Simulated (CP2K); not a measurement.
# Core excitations of thiophene

Aim: the absorption lines of gas-phase thiophene (S L₂,₃ edge), atom by atom, and how they depend on functional, basis and the core-level correction.

Calculated with CP2K 2026.2; linear-response TDDFT with core-valence separation, all-electron GAPW.

This is a report of a sequence of runs, with most program output left out.

### 1. The structure

Bond lengths: C1–C2 1.425 Å, C2–C3 1.378 Å, C3–S4 1.712 Å, C1–C5 1.378 Å, S4–C5 1.712 Å, C1–H6 1.083 Å, C2–H7 1.083 Å, C3–H8 1.081 Å, C5–H9 1.081 Å. Angles: C1–C2–C3 112.0°, C1–C2–H7 124.6°, C3–C2–H7 123.4°, C2–C1–C5 112.0°, C2–C1–H6 124.6°, C5–C1–H6 123.3°, C2–C3–S4 112.1°, C2–C3–H8 127.8°, S4–C3–H8 120.1°, C3–S4–C5 91.8°, C1–C5–S4 112.1°, C1–C5–H9 127.8°, S4–C5–H9 120.1°.

### 2. Relaxing the start structure

The start structure is a rough guess, built from the bonding pattern.

Input file run.inp:

```
&GLOBAL
  PROJECT mol
  RUN_TYPE GEO_OPT
  PRINT_LEVEL LOW
&END GLOBAL
&MOTION
  &GEO_OPT
    OPTIMIZER BFGS
    MAX_ITER 60
    MAX_FORCE 6.0E-4
    MAX_DR 6.0E-3
    RMS_DR 3.0E-3
  &END GEO_OPT
&END MOTION
&FORCE_EVAL
  &DFT
    BASIS_SET_FILE_NAME BASIS_MOLOPT_UZH
    POTENTIAL_FILE_NAME POTENTIAL_UZH
    CHARGE 0
    &MGRID
      CUTOFF 320
      REL_CUTOFF 40
    &END MGRID
    &SCF
      EPS_SCF 1.0E-6
      MAX_SCF 60
    &END SCF
    &XC
      &XC_FUNCTIONAL PBE
      &END XC_FUNCTIONAL
    &END XC
  &END DFT
  &SUBSYS
    &CELL
      ABC 12 12 12
      PERIODIC XYZ
    &END CELL
    &TOPOLOGY
      &CENTER_COORDINATES
      &END CENTER_COORDINATES
    &END TOPOLOGY
    &COORD
      C     0.533200   -0.848100    0.085000
      C    -0.852500   -0.517800    0.126800
      C    -1.067300    0.831700   -0.048700
      S     0.395900    1.693700   -0.262500
      C     1.322900    0.261900   -0.120800
      H     0.931200   -1.848900    0.199900
      H    -1.651500   -1.233200    0.277800
      H    -2.012700    1.356400   -0.062100
      H     2.400800    0.304200   -0.195300
    &END COORD
    &KIND C
      BASIS_SET TZV2P-MOLOPT-PBE-GTH-q4
      POTENTIAL GTH-PBE-q4
    &END KIND
    &KIND S
      BASIS_SET TZV2P-MOLOPT-PBE-GTH-q6
      POTENTIAL GTH-PBE-q6
    &END KIND
    &KIND H
      BASIS_SET TZV2P-MOLOPT-PBE-GTH-q1
      POTENTIAL GTH-PBE-q1
    &END KIND
  &END SUBSYS
&END FORCE_EVAL
```

The run is started by

```console
$ OMP_NUM_THREADS=2 cp2k.psmp -i run.inp -o run.out
```

Elapsed: 83 s, on 2 threads of Arm Neoverse V1, shared host; peak memory 0.99 GiB.

The optimisation converged. Bond lengths (Å): C1–C2 1.424, C1–C5 1.377, C2–C3 1.378, C3–S4 1.718, S4–C5 1.718, C–H 1.086 to 1.088.

### 3. S L₂,₃ edge, PBEh(45%), aug-cc-pVDZ

One atom of each bonding pattern is excited: S4 (bonded to 2 C).

Input file run.inp:

```
&GLOBAL
  PROJECT mol
  RUN_TYPE ENERGY
  PRINT_LEVEL LOW
&END GLOBAL
&FORCE_EVAL
  &DFT
    BASIS_SET_FILE_NAME EMSL_BASIS_SETS
    POTENTIAL_FILE_NAME POTENTIAL
    AUTO_BASIS RI_XAS MEDIUM
    CHARGE 0
    &MGRID
      CUTOFF 300
      REL_CUTOFF 50
      NGRIDS 5
    &END MGRID
    &QS
      METHOD GAPW
    &END QS
    &POISSON
      PERIODIC NONE
      PSOLVER WAVELET
    &END POISSON
    &SCF
      SCF_GUESS ATOMIC
      EPS_SCF 1.0E-07
      MAX_SCF 60
    &END SCF
    &RELATIVISTIC
      METHOD ZORA
      ZORA_TYPE MP
      TRANSFORMATION ATOM
    &END RELATIVISTIC
    &XC
      &XC_FUNCTIONAL
        &HYB_GGA_XC_PBEH
          _BETA 0.45
        &END HYB_GGA_XC_PBEH
      &END XC_FUNCTIONAL
      &HF
        FRACTION 0.45
        &MEMORY
          MAX_MEMORY 3600
        &END MEMORY
      &END HF
    &END XC
    &XAS_TDP
      &DONOR_STATES
        DEFINE_EXCITED BY_INDEX
        ATOM_LIST 4
        STATE_TYPES 2p
        N_SEARCH 9
        LOCALIZE
      &END DONOR_STATES
      TAMM_DANCOFF T
      N_EXCITED 16
      EXCITATIONS RCS_SINGLET
      EXCITATIONS RCS_TRIPLET
      SOC
      GRID S 150 200
      &KERNEL
        RI_REGION 3
        &XC_FUNCTIONAL
          &HYB_GGA_XC_PBEH
            _BETA 0.45
          &END HYB_GGA_XC_PBEH
        &END XC_FUNCTIONAL
        &EXACT_EXCHANGE
          FRACTION 0.45
        &END EXACT_EXCHANGE
      &END KERNEL
    &END XAS_TDP
    &LOCALIZE
    &END LOCALIZE
  &END DFT
  &SUBSYS
    &CELL
      ABC 13 13 13
      PERIODIC NONE
    &END CELL
    &TOPOLOGY
      &CENTER_COORDINATES
      &END CENTER_COORDINATES
    &END TOPOLOGY
    &COORD
      C     0.532974   -0.844795    0.083795
      C    -0.851098   -0.513667    0.127063
      C    -1.076421    0.834108   -0.046884
      S     0.396195    1.692133   -0.262387
      C     1.331634    0.258074   -0.122132
      H     0.925072   -1.853231    0.200279
      H    -1.648013   -1.238949    0.278920
      H    -2.024167    1.363212   -0.061788
      H     2.413825    0.303114   -0.196866
    &END COORD
    &KIND C
      BASIS_SET aug-cc-pVDZ
      POTENTIAL ALL
    &END KIND
    &KIND S
      BASIS_SET aug-cc-pVDZ
      POTENTIAL ALL
    &END KIND
    &KIND H
      BASIS_SET aug-cc-pVDZ
      POTENTIAL ALL
    &END KIND
  &END SUBSYS
&END FORCE_EVAL
```

Elapsed: 65 s, on 2 threads; peak memory 1.6 GiB; 1.8 min of CPU time.

155 basis functions. The leading line of an atom is its first one with 35 % of the strongest within 2.5 eV of its lowest line over the strength cut. The first lines with a strength over 0.0003, states within 0.01 eV together:

| atom | energy (eV) | states | strength, one atom |
| --- | --- | --- | --- |
| S4 (bonded to 2 C) | 164.60 | 1 | 0.0022 |
|  | 164.91 | 1 | 0.0020 |
|  | 165.68 | 2 | 0.0017 |
|  | 166.01 | 1 | 0.0043 |
|  | 166.42 | 1 | 0.0009 |
|  | 166.51 | 1 | 0.0046 |
|  | 166.54 | 2 | 0.0034 |

Broadened with Gaussians of full width 0.5 eV, alike atoms added (oscillator strength per eV; rows of zeros left out):

| E (eV) | sum |
| --- | --- |
| 164.25 | 0.002 |
| 164.50 | 0.005 |
| 164.75 | 0.006 |
| 165.00 | 0.004 |
| 165.25 | 0.002 |
| 165.50 | 0.003 |
| 165.75 | 0.007 |
| 166.00 | 0.010 |
| 166.25 | 0.013 |
| 166.50 | 0.022 |
| 166.75 | 0.016 |
| 167.00 | 0.006 |
| 167.25 | 0.007 |
| 167.50 | 0.015 |
| 167.75 | 0.017 |
| 168.00 | 0.010 |
| 168.25 | 0.006 |
| 168.50 | 0.006 |
| 168.75 | 0.006 |
| 169.00 | 0.004 |
| 169.25 | 0.003 |
| 169.50 | 0.003 |
| 169.75 | 0.005 |
| 170.00 | 0.004 |
| 170.25 | 0.002 |
| 170.50 | 0.002 |
| 170.75 | 0.002 |

### 4. GW2X correction, S L₂,₃ edge

Changed: GW2X switched on. The orbitals of the earlier run with this functional and basis are copied in, so most of the SCF is skipped.

run.inp: that of step 3 with these lines changed.

```diff
@@ -24,3 +24,3 @@
     &SCF
-      SCF_GUESS ATOMIC
+      SCF_GUESS RESTART
       EPS_SCF 1.0E-07
@@ -71,2 +71,4 @@
       &END KERNEL
+      &GW2X
+      &END GW2X
     &END XAS_TDP
```

It took 23 s on 2 threads; peak memory 1.6 GiB.

The closing ENERGY line (-552.932 Ha) differs from the SCF total energy (-554.363 Ha); it is printed after the GW2X step and isn't used here.

The lowest line over the strength cut lies at 167.64 eV, against 164.60 eV (PBEh(45%), aug-cc-pVDZ).

Core ionisation energies at this level: S4 171.15/171.24/172.30 eV; the 2p½ level lies 1.10 eV above the 2p3/2 pair.

### 5. Another functional, S L₂,₃ edge

Changed: functional from PBEh(45%) to PBE0.

run.inp: that of step 3 with these lines changed.

```diff
@@ -36,3 +36,2 @@
         &HYB_GGA_XC_PBEH
-          _BETA 0.45
         &END HYB_GGA_XC_PBEH
@@ -40,3 +39,3 @@
       &HF
-        FRACTION 0.45
+        FRACTION 0.25
         &MEMORY
@@ -64,3 +63,2 @@
           &HYB_GGA_XC_PBEH
-            _BETA 0.45
           &END HYB_GGA_XC_PBEH
@@ -68,3 +66,3 @@
         &EXACT_EXCHANGE
-          FRACTION 0.45
+          FRACTION 0.25
         &END EXACT_EXCHANGE
```

It took 65 s on 2 threads; peak memory 1.6 GiB; 1.8 min of CPU time.

The lowest line over the strength cut lies at 160.85 eV, against 164.60 eV (PBEh(45%), aug-cc-pVDZ).

### 6. GW2X on another functional, S L₂,₃ edge

Changed: functional from PBEh(45%) to PBE0 and GW2X switched on. The orbitals of the earlier run with this functional and basis are copied in, so most of the SCF is skipped.

run.inp: that of step 3 with these lines changed.

```diff
@@ -24,3 +24,3 @@
     &SCF
-      SCF_GUESS ATOMIC
+      SCF_GUESS RESTART
       EPS_SCF 1.0E-07
@@ -36,3 +36,2 @@
         &HYB_GGA_XC_PBEH
-          _BETA 0.45
         &END HYB_GGA_XC_PBEH
@@ -40,3 +39,3 @@
       &HF
-        FRACTION 0.45
+        FRACTION 0.25
         &MEMORY
@@ -64,3 +63,2 @@
           &HYB_GGA_XC_PBEH
-            _BETA 0.45
           &END HYB_GGA_XC_PBEH
@@ -68,5 +66,7 @@
         &EXACT_EXCHANGE
-          FRACTION 0.45
+          FRACTION 0.25
         &END EXACT_EXCHANGE
       &END KERNEL
+      &GW2X
+      &END GW2X
     &END XAS_TDP
```

It took 22 s on 2 threads; peak memory 1.6 GiB.

The closing ENERGY line (-552.922 Ha) differs from the SCF total energy (-554.322 Ha); it is printed after the GW2X step and isn't used here.

The lowest line over the strength cut lies at 168.47 eV, against 164.60 eV (PBEh(45%), aug-cc-pVDZ).

Core ionisation energies at this level: S4 171.13/171.23/172.26 eV; the 2p½ level lies 1.08 eV above the 2p3/2 pair.

### 7. Another basis, S L₂,₃ edge

Changed: basis from aug-cc-pVDZ to 6-311G**.

run.inp: that of step 3 with these lines changed.

```diff
@@ -96,3 +96,3 @@
     &KIND C
-      BASIS_SET aug-cc-pVDZ
+      BASIS_SET 6-311G**
       POTENTIAL ALL
@@ -100,3 +100,3 @@
     &KIND S
-      BASIS_SET aug-cc-pVDZ
+      BASIS_SET 6-311G**
       POTENTIAL ALL
@@ -104,3 +104,3 @@
     &KIND H
-      BASIS_SET aug-cc-pVDZ
+      BASIS_SET 6-311G**
       POTENTIAL ALL
```

Wall time 48 s (2 threads); peak memory 1.3 GiB.

The lowest line over the strength cut lies at 163.69 eV, against 164.60 eV (PBEh(45%), aug-cc-pVDZ).

| atom | energy (eV) | states | strength, one atom |
| --- | --- | --- | --- |
| S4 (bonded to 2 C) | 163.69 | 1 | 0.0006 |
|  | 163.79 | 1 | 0.0004 |
|  | 163.82 | 1 | 0.0026 |
|  | 164.14 | 1 | 0.0028 |

### 8. A changed run, S L₂,₃ edge

In this try the input is made faulty on purpose, to show what that does.

run.inp: that of step 3 with these lines changed.

```diff
@@ -24,5 +24,5 @@
     &SCF
-      SCF_GUESS ATOMIC
+      SCF_GUESS RESTART
       EPS_SCF 1.0E-07
-      MAX_SCF 60
+      MAX_SCF 3
     &END SCF
```

The job ended after 21 s (2 threads; peak memory 1.6 GiB; 35 s of CPU time).

The input has a fault: the SCF is cut at three steps. The lowest line over the strength cut lies at 164.60 eV, against 164.60 eV (PBEh(45%), aug-cc-pVDZ).

| atom | energy (eV) | states | strength, one atom |
| --- | --- | --- | --- |
| S4 (bonded to 2 C) | 164.60 | 1 | 0.0022 |
|  | 164.91 | 1 | 0.0020 |
|  | 165.68 | 2 | 0.0017 |
|  | 166.01 | 1 | 0.0043 |

### 9. The S L₂,₃ edge level by level

| level | exact exchange (%) | S4 (eV) |
| --- | --- | --- |
| PBE0 | 25 | 161.0 |
| PBEh(45%) | 45 | 164.7 |
| PBE0 + GW2X | 25 | 169.3 |
| PBEh(45%) + GW2X | 45 | 167.7 |

First maxima of the broadened partial spectra.

### 10. Results

- S L₂,₃ edge, leading lines, PBEh(45%) + GW2X: S4 167.64 eV

What this shows: Lines are vertical, at one geometry, with no vibrational structure. GW2X ionisation energies and lines can be off by 1 to 2 eV either way, and a good line position may hide errors that cancel. Rydberg lines, and the discretised continuum above threshold, depend on the basis and the box.

[Logs are printed without paths, hosts, clocks, repeated set-up lines and the standing remarks that a program may print on its own settings, such as how far it seeks lower states.]

[Hosts, paths, dates, database ids (printed as entryN), source tags and the programs' standing remarks are cut or masked in the printed files.]
